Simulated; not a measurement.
Entries from a set of simulations; values are calculated unless marked as measured.

```
! title: The puckered SnS bilayer (AB) under a gate
! method: plane-wave DFT, PBE-D3(BJ), built-in PAW (and 1 further level or step)
! program: unnamed code
! settings of one run: cutoff 420 eV, 34×36×1 k-mesh, Fermi-Dirac occupations, smearing width 0.02585 eV, 2 layers, stack puckered SnS bilayer (AB), gates one, above, added electrons 0, PAW set soft 2, distance from the layer to a gate 5 Å
! cost: 12 runs, 2.3 h in all on 4 threads of Arm Neoverse V1, shared host (the runs of this entry)
! notes: The program’s warnings: xc potential rough in thin density. Spin-orbit coupling is left out, which matters for the bands of elements this heavy.
! gap with uncharged gates: 1.16 eV
! gate voltage at 10×10¹³ holes per cm²: -7.77 V
! gate voltage at 10×10¹³ electrons per cm²: +6.89 V
! total capacitance near 8×10¹³ holes per cm²: 2.24 µF/cm²
CELL_PARAMETERS angstrom
4.17838 0.00000 0.00000
0.00000 4.04183 0.00000
0.00000 0.00000 46.83802
ATOMIC_POSITIONS crystal
Sn 0.02927 0.00000 0.40886
S 0.46699 0.50000 0.41564
S 0.96779 0.00000 0.46396
Sn 0.53596 0.50000 0.47083
Sn 0.03596 0.50000 0.52917
S 0.46779 0.00000 0.53604
S 0.96699 0.50000 0.58436
Sn 0.52927 0.00000 0.59114
```

[Logs are printed without paths, hosts, clocks, repeated set-up lines and the standing remarks that a program may print on its own settings, such as how far it seeks lower states.]

[Hosts, paths, dates, database ids (printed as entryN), source tags and the programs' standing remarks are cut or masked in the printed files.]

[Maps of the electrostatic potential energy from the program leave out the sawtooth potential of an applied field or a dipole correction, so their vacuum need not be flat; planar profiles and work functions include it.]
